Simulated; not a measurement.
## Simulated STM of Ni(111)-(2x1)-S, fcc site: cost of one run

Plane-wave DFT, PBE, built-in PAW; Tersoff-Hamann images. The cell holds 9 atoms.

Contents of input.yaml:

```yaml
crystal:
  lattice:
    - [4.9780317395, 0.0, 0.0]
    - [1.2445079349, 2.1555509736, 0.0]
    - [0.0, 0.0, 24.9376874782]
  atoms:
    - { symbol: Ni, position: [0.0, 0.0, 0.3408495678], spin: 0.7 }
    - { symbol: Ni, position: [0.5, 0.0, 0.3408495678], spin: 0.7 }
    - { symbol: Ni, position: [0.16666667, 0.33333333, 0.4223436097], spin: 0.7 }
    - { symbol: Ni, position: [0.66666667, 0.33333333, 0.4223436097], spin: 0.7 }
    - { symbol: Ni, position: [0.3322869174, 0.6679926532, 0.5031851767], spin: 0.7 }
    - { symbol: Ni, position: [0.8331051345, 0.6673556216, 0.5041915312], spin: 0.7 }
    - { symbol: Ni, position: [-0.00968565, 0.0099595301, 0.5874587859], spin: 0.7 }
    - { symbol: Ni, position: [0.5047508369, -0.0045434209, 0.5846415937], spin: 0.7 }
    - { symbol: S, position: [0.190613658, 0.309686552, 0.6518931768] }
magnetization:
  spin_polarized: true
kpoints:
  mp_grid: { grid: [4, 7, 1] }
hamiltonian:
  xc: pbe
scf:
  occupations: { method: fermi_dirac, width: 0.05 }
  convergence: { dr2_threshold: 1.0e-09 }
  n_extra_bands: 20
efield:
  axis: 3
  dipole_correction: true
  ramp_position: 0.97
  ramp_width: 0.06
output:
  band_densities: [{ e_range: [-0.4, 0] }, { e_range: [0, 0.4] }]
  write_potential: true
  write_density: true
  volumetric_format: npy
```

Command:

```sh
$ dft run input.yaml --threads 4 --pin off --max-ram 12288MiB --backend cpu --events-out ev --progress --plain --runs-dir out
```

The cutoff in use is 420 eV. For reference, a run of the same kind (9 atoms, 272 k-points, 95 bands, 5,173 plane waves and two spins; 21 SCF cycles) took 21 min and 12 GiB on the same hardware.

What time and memory should one allow on 4 threads of Arm Neoverse V1, shared host?

A cutoff of 420 eV is a sphere of radius 10.5 Å⁻¹, so a cell of 268 Å³ holds about V·G³/6π² = 5,230 plane waves. Symmetry cuts the 4×7×1 mesh from 28 to 15 points. The run has 15 k-points, 95 bands, 5,173 plane waves and two spins. Taking the work of a cycle as k-points × spins × bands × plane waves, that is 0.055 times the reference, or 70 s at the reference's 21 cycles. The run needed 19 SCF cycles, which makes it about 63 s. One copy of the wavefunctions takes 0.22 GiB at 16 bytes a coefficient, against 4 GiB in the reference; grids, projectors and work arrays come on top. Measured: about 57 s, with a peak of 1.3 GiB. The estimate holds within 25 %.

[Logs are printed without paths, hosts, clocks, repeated set-up lines and the standing remarks that a program may print on its own settings, such as how far it seeks lower states.]

[Hosts, paths, dates, database ids (printed as entryN), source tags and the programs' standing remarks are cut or masked in the printed files.]
